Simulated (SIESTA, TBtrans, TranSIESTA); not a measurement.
# Green-function transport: 2 layers of NaF(001) between Mo(100) leads (partly relaxed at zero bias, lead layers held)

Wanted: T(E) and the current-voltage curve of 2 layers of NaF(001) between Mo(100) leads (partly relaxed at zero bias, lead layers held). The current runs along the third cell vector; the first and last atoms are layers of the leads.

Program: SIESTA 5.4.2, TranSIESTA 5.4.2 and TBtrans 5.4.2. Level of theory: LDA, numerical atomic orbitals (DZP), PseudoDojo norm-conserving files converted to PSML; periodic bulk run, in the first sound run; inputs show where later runs differ. Results are calculated unless marked as measured.

### Step 1. The starting structure

The cell holds 16 atoms: 12 Mo, 2 F and 2 Na. Cell: a = 3.160 Å, b = 3.160 Å, c = 24.730 Å, α = 90.0°, β = 90.0°, γ = 90.0°. Regions: left electrode layer, 4 atoms (4 Mo); scattering region, 8 atoms (4 Mo, 2 F and 2 Na); right electrode layer, 4 atoms (4 Mo). The structure's axis is c.

### Step 2. Relaxing the channel

Contact distances set the coupling to the leads, so they are relaxed before any transport step; the lead layers are held so that they stay copies of the electrode cell.

Input file RELAX.fdf:

```
SystemLabel RELAX
NumberOfAtoms 16
NumberOfSpecies 3
%block ChemicalSpeciesLabel
  1 42 Mo
  2 9 F
  3 11 Na
%endblock ChemicalSpeciesLabel
LatticeConstant 1.0 Ang
%block LatticeVectors
  3.160000 0.000000 0.000000
  0.000000 3.160000 0.000000
  0.000000 0.000000 24.730000
%endblock LatticeVectors
AtomicCoordinatesFormat Ang
%block AtomicCoordinatesAndAtomicSpecies
  0.000000 0.000000 0.790000 1
  1.580000 1.580000 2.370000 1
  0.000000 0.000000 3.950000 1
  1.580000 1.580000 5.530000 1
  0.000000 0.000000 7.110000 1
  1.580000 1.580000 8.690000 1
  1.580000 1.580000 11.190000 2
  0.000000 0.000000 11.190000 3
  0.000000 0.000000 13.540000 2
  1.580000 1.580000 13.540000 3
  0.000000 0.000000 16.040000 1
  1.580000 1.580000 17.620000 1
  0.000000 0.000000 19.200000 1
  1.580000 1.580000 20.780000 1
  0.000000 0.000000 22.360000 1
  1.580000 1.580000 23.940000 1
%endblock AtomicCoordinatesAndAtomicSpecies
XC.Functional LDA
XC.Authors PW92
PAO.BasisSize DZP
PAO.EnergyShift 0.01 Ry
PAO.SplitNorm 0.15
Mesh.Cutoff 300 Ry
ElectronicTemperature 800 K
Spin non-polarized
MaxSCFIterations 70
SCF.MustConverge true
SCF.DM.Tolerance 0.0002
SCF.H.Tolerance 0.002 eV
SCF.Mixer.Method Pulay
SCF.Mixer.Weight 0.05
SCF.Mixer.History 10
WriteMullikenPop 1
%block kgrid.MonkhorstPack
  8 0 0 0.0
  0 8 0 0.0
  0 0 2 0.0
%endblock kgrid.MonkhorstPack
Diag.ParallelOverK true
MD.TypeOfRun Broyden
MD.Steps 40
MD.MaxForceTol 0.05 eV/Ang
MD.MaxDispl 0.15 Ang
Geometry.Must.Converge false
WriteForces true
WriteMDXmol true
%block Geometry.Constraints
  atom [1 -- 4]
  atom [13 -- 16]
%endblock Geometry.Constraints
```

Launch:

```bash
OMP_NUM_THREADS=1 mpirun -n 4 siesta RELAX.fdf > relax.out
```

The log of the run:

```text
[set-up: chosen lines alone; mixer, timer, moment and ruler lines and repeats of a warning are left out throughout]
                           *  WELCOME TO SIESTA  *
reinit: Reading from file RELAX.fdf
reinit: System Label: RELAX
Semicore shell(s) with  8 electrons included in the valence for Mo
Semicore shell(s) with  8 electrons included in the valence for Na
%block PAO.Basis                 # Define Basis set
# WARNING: This information might be incomplete!
Mo                    5                    # Species label, number of l-shells
 n=4   0   1                         # n, l, Nzeta
   2.931
   1.000
 n=5   0   2                         # n, l, Nzeta
   7.672      5.749
   1.000      1.000
 n=4   1   1                         # n, l, Nzeta
   3.353
   1.000
 n=5   1   1                         # n, l, Nzeta
   7.672
   1.000
 n=4   2   2                         # n, l, Nzeta
   5.681      3.893
   1.000      1.000
F                     2                    # Species label, number of l-shells
 n=2   0   2                         # n, l, Nzeta
   3.234      2.067
[... further lines left out ...]
   scf:   66   375688.998592   137206.940029   137206.901318195.453951-22.933773**********
   scf:   67   596271.739009    94002.513245    94002.238552346.564184-11.185473**********
   scf:   68   215187.135120    14194.341818    14194.281124345.156896-12.190109**********
   scf:   69     7667.522524     3635.627181     3635.572013 77.656320 -3.175063**********
   scf:   70    89321.274543    17153.586232    17153.318631406.089127  0.387012**********
SCF_NOT_CONV: SCF did not converge in maximum number of steps (required).
[...]
Stopping Program from Node:    0
```

It took 12 min on 4 MPI ranks of Arm Neoverse V2, shared host; peak memory 1.1 GiB.

The run stopped without converging, so none of its numbers is a property of the system.

One of the self-consistent cycles on the way hit its cap; the geometry one move past that of the least force is carried on.

### Step 3. The electrode

This step: LDA, numerical atomic orbitals (DZP), PseudoDojo norm-conserving files converted to PSML; periodic bulk run (SIESTA 5.4.2).

System of this step: principal layer of the lead. It takes space group Im-3m (No. 229, cubic). Conventional cell: a = 3.160 Å, b = 3.160 Å, c = 3.160 Å, α = 90.00°, β = 90.00°, γ = 90.00°. Nearest to Mo lie 8 Mo at 2.74 Å.

The half-infinite leads enter through self-energies, which come from the Hamiltonian of one bulk principal layer. This run also gives the lead's Fermi level, to which the junction is matched.

Input file ELEC.fdf:

```
SystemLabel ELEC
NumberOfAtoms 4
NumberOfSpecies 3
%block ChemicalSpeciesLabel
  1 42 Mo
  2 9 F
  3 11 Na
%endblock ChemicalSpeciesLabel
LatticeConstant 1.0 Ang
%block LatticeVectors
  3.160000 0.000000 0.000000
  0.000000 3.160000 0.000000
  0.000000 0.000000 6.320000
%endblock LatticeVectors
AtomicCoordinatesFormat Ang
%block AtomicCoordinatesAndAtomicSpecies
  0.000000 0.000000 0.790000 1
  1.580000 1.580000 2.370000 1
  0.000000 0.000000 3.950000 1
  1.580000 1.580000 5.530000 1
%endblock AtomicCoordinatesAndAtomicSpecies
XC.Functional LDA
XC.Authors PW92
PAO.BasisSize DZP
PAO.EnergyShift 0.01 Ry
PAO.SplitNorm 0.15
Mesh.Cutoff 300 Ry
ElectronicTemperature 300 K
Spin non-polarized
MaxSCFIterations 200
SCF.MustConverge true
SCF.DM.Tolerance 0.0001
SCF.H.Tolerance 0.001 eV
SCF.Mixer.Method Pulay
SCF.Mixer.Weight 0.05
SCF.Mixer.History 10
WriteMullikenPop 1
%block kgrid.MonkhorstPack
  8 0 0 0.0
  0 8 0 0.0
  0 0 16 0.0
%endblock kgrid.MonkhorstPack
Diag.ParallelOverK true
TS.HS.Save true
TS.DE.Save true
```

Launch:

```bash
OMP_NUM_THREADS=1 mpirun -n 4 siesta ELEC.fdf > main.lead.out
```

The log of the run:

```text
[set-up: chosen lines alone; mixer, timer, moment and ruler lines and repeats of a warning are left out throughout]
                           *  WELCOME TO SIESTA  *
reinit: Reading from file ELEC.fdf
reinit: System Label: ELEC
Semicore shell(s) with  8 electrons included in the valence for Mo
Semicore shell(s) with  8 electrons included in the valence for Na
%block PAO.Basis                 # Define Basis set
# WARNING: This information might be incomplete!
Mo                    5                    # Species label, number of l-shells
 n=4   0   1                         # n, l, Nzeta
   2.931
   1.000
 n=5   0   2                         # n, l, Nzeta
   7.672      5.749
   1.000      1.000
 n=4   1   1                         # n, l, Nzeta
   3.353
   1.000
 n=5   1   1                         # n, l, Nzeta
   7.672
   1.000
 n=4   2   2                         # n, l, Nzeta
   5.681      3.893
   1.000      1.000
F                     2                    # Species label, number of l-shells
 n=2   0   2                         # n, l, Nzeta
   3.234      2.067
   1.000      1.000
 n=2   1   2 P   1                   # n, l, Nzeta, Polarization, NzetaPol
   3.921      2.489
   1.000      1.000
Na                    4                    # Species label, number of l-shells
 n=2   0   1                         # n, l, Nzeta
   2.620
   1.000
 n=3   0   2                         # n, l, Nzeta
   8.738      6.595
   1.000      1.000
 n=2   1   1                         # n, l, Nzeta
   3.009
   1.000
 n=3   1   1                         # n, l, Nzeta
   8.738
   1.000
%endblock PAO.Basis
siesta: System type = bulk
initatomlists: Number of atoms, orbitals, and projectors:      4    76    72
redata: Spin configuration                          = none
redata: Mesh Cutoff                                 =   300.0000 Ry
redata: Max. number of SCF Iter                     =      200
Total number of electrons:    56.000000
siesta: k-grid: Number of k-points = 552
Attempting to read DM from file... Failed...
InitMesh: MESH = 36 x 36 x 72 = 93312
InitMesh: Mesh cutoff (required, used) =   300.000   358.701 Ry
[...]
iscf     Eharris(eV)        E_KS(eV)     FreeEng(eV)     dDmax    Ef(eV) dHmax(eV)
   scf:    1    -7623.617577    -7650.592853    -7650.598337  0.482569 -2.162294  6.713368
   scf:    2    -7652.415973    -7651.513479    -7651.519531  0.043892 -2.286259  6.129199
   scf:    3    -7658.617806    -7656.165141    -7656.171864  0.395548 -3.644506  0.158200
   scf:    4    -7656.145901    -7656.161071    -7656.168288  0.024561 -3.550688  0.275759
   scf:    5    -7656.175745    -7656.169519    -7656.176574  0.013398 -3.621729  0.060506
   scf:    6    -7656.170300    -7656.169971    -7656.176979  0.002939 -3.635896  0.011601
   scf:    7    -7656.170003    -7656.169988    -7656.176990  0.000299 -3.637525  0.005889
   scf:    8    -7656.170006    -7656.169998    -7656.176993  0.000375 -3.639736  0.001446
mix: Pulay -- inversion failed, > SVD [rank/size] 3 / 7
   scf:    9    -7656.169999    -7656.169998    -7656.176993  0.000014 -3.639776  0.001558
   scf:   10    -7656.169998    -7656.169998    -7656.176993  0.000015 -3.639696  0.001300
   scf:   11    -7656.169998    -7656.169998    -7656.176993  0.000012 -3.639630  0.001081
   scf:   12    -7656.169997    -7656.169998    -7656.176993  0.000026 -3.639494  0.000649
SCF Convergence by DM+H criterion
max |DM_out - DM_in|         :     0.0000257218
max |H_out - H_in|      (eV) :     0.0006494898
SCF cycle converged after 12 iterations
[...]
siesta: E_KS(eV) =            -7656.1700
[...]
Max    0.000000    constrained
[...]
siesta: Final energy (eV):
siesta:  Band Struct. =   -1606.342667
siesta:       Kinetic =    2408.275265
siesta:       Hartree =     966.723610
siesta:         Edftu =       0.000000
siesta:       Eso     =       0.000000
siesta:    Ext. field =       0.000000
siesta:         Exch. =   -1002.500893
siesta:         Corr. =    -111.623609
siesta:     Bulk bias =       0.000000
siesta:   Exch.-corr. =   -1114.124502
siesta:  Ion-electron =   -4789.438768
siesta:       Ion-ion =   -5127.605603
siesta:       Ekinion =       0.000000
siesta: D3 dispersion =       0.000000
siesta:         Total =   -7656.169998
siesta:         Fermi =      -3.639494
[...]
WARNING: BASIS_ENTHALPY and BASIS_HARRIS_ENTHALPY files are deprecated. They will be removed in future releases.
[...]
Mulliken Atomic Populations:
Atom #   charge [q] valence [e]  Species
     1     0.000000   14.000000  Mo
     2    -0.000000   14.000000  Mo
     3     0.000000   14.000000  Mo
     4    -0.000000   14.000000  Mo
--------------------
 Total     0.000000
[...]
Job completed
Job completed
```

The job ended after 16 s (4 MPI ranks; peak memory 0.78 GiB).

This step gave:

* free energy: -7656.1770 eV
* Fermi energy: -3.639 eV
* orbitals: 76
* largest coupling past the next principal layer: 0 eV

SIESTA lists orbital radii in bohr. The longest on the lead's atoms, 7.67 bohr, is 4.06 Å, so two such orbitals overlap up to 8.12 Å; the nearest atoms of layers two apart are 8.21 Å apart. The projectors of the pseudopotentials let the Hamiltonian reach a little farther than the overlap.

A principal layer may touch only the next one. The stored Hamiltonian has no element past the next layer.

[end of part 1 of 3]

[Logs are printed without paths, hosts, clocks, repeated set-up lines and the standing remarks that a program may print on its own settings, such as how far it seeks lower states.]

[Hosts, paths, dates, database ids (printed as entryN), source tags and the programs' standing remarks are cut or masked in the printed files.]

[The hand estimate by Mott's formula is printed only where it lies within 25 % of the full integral.]
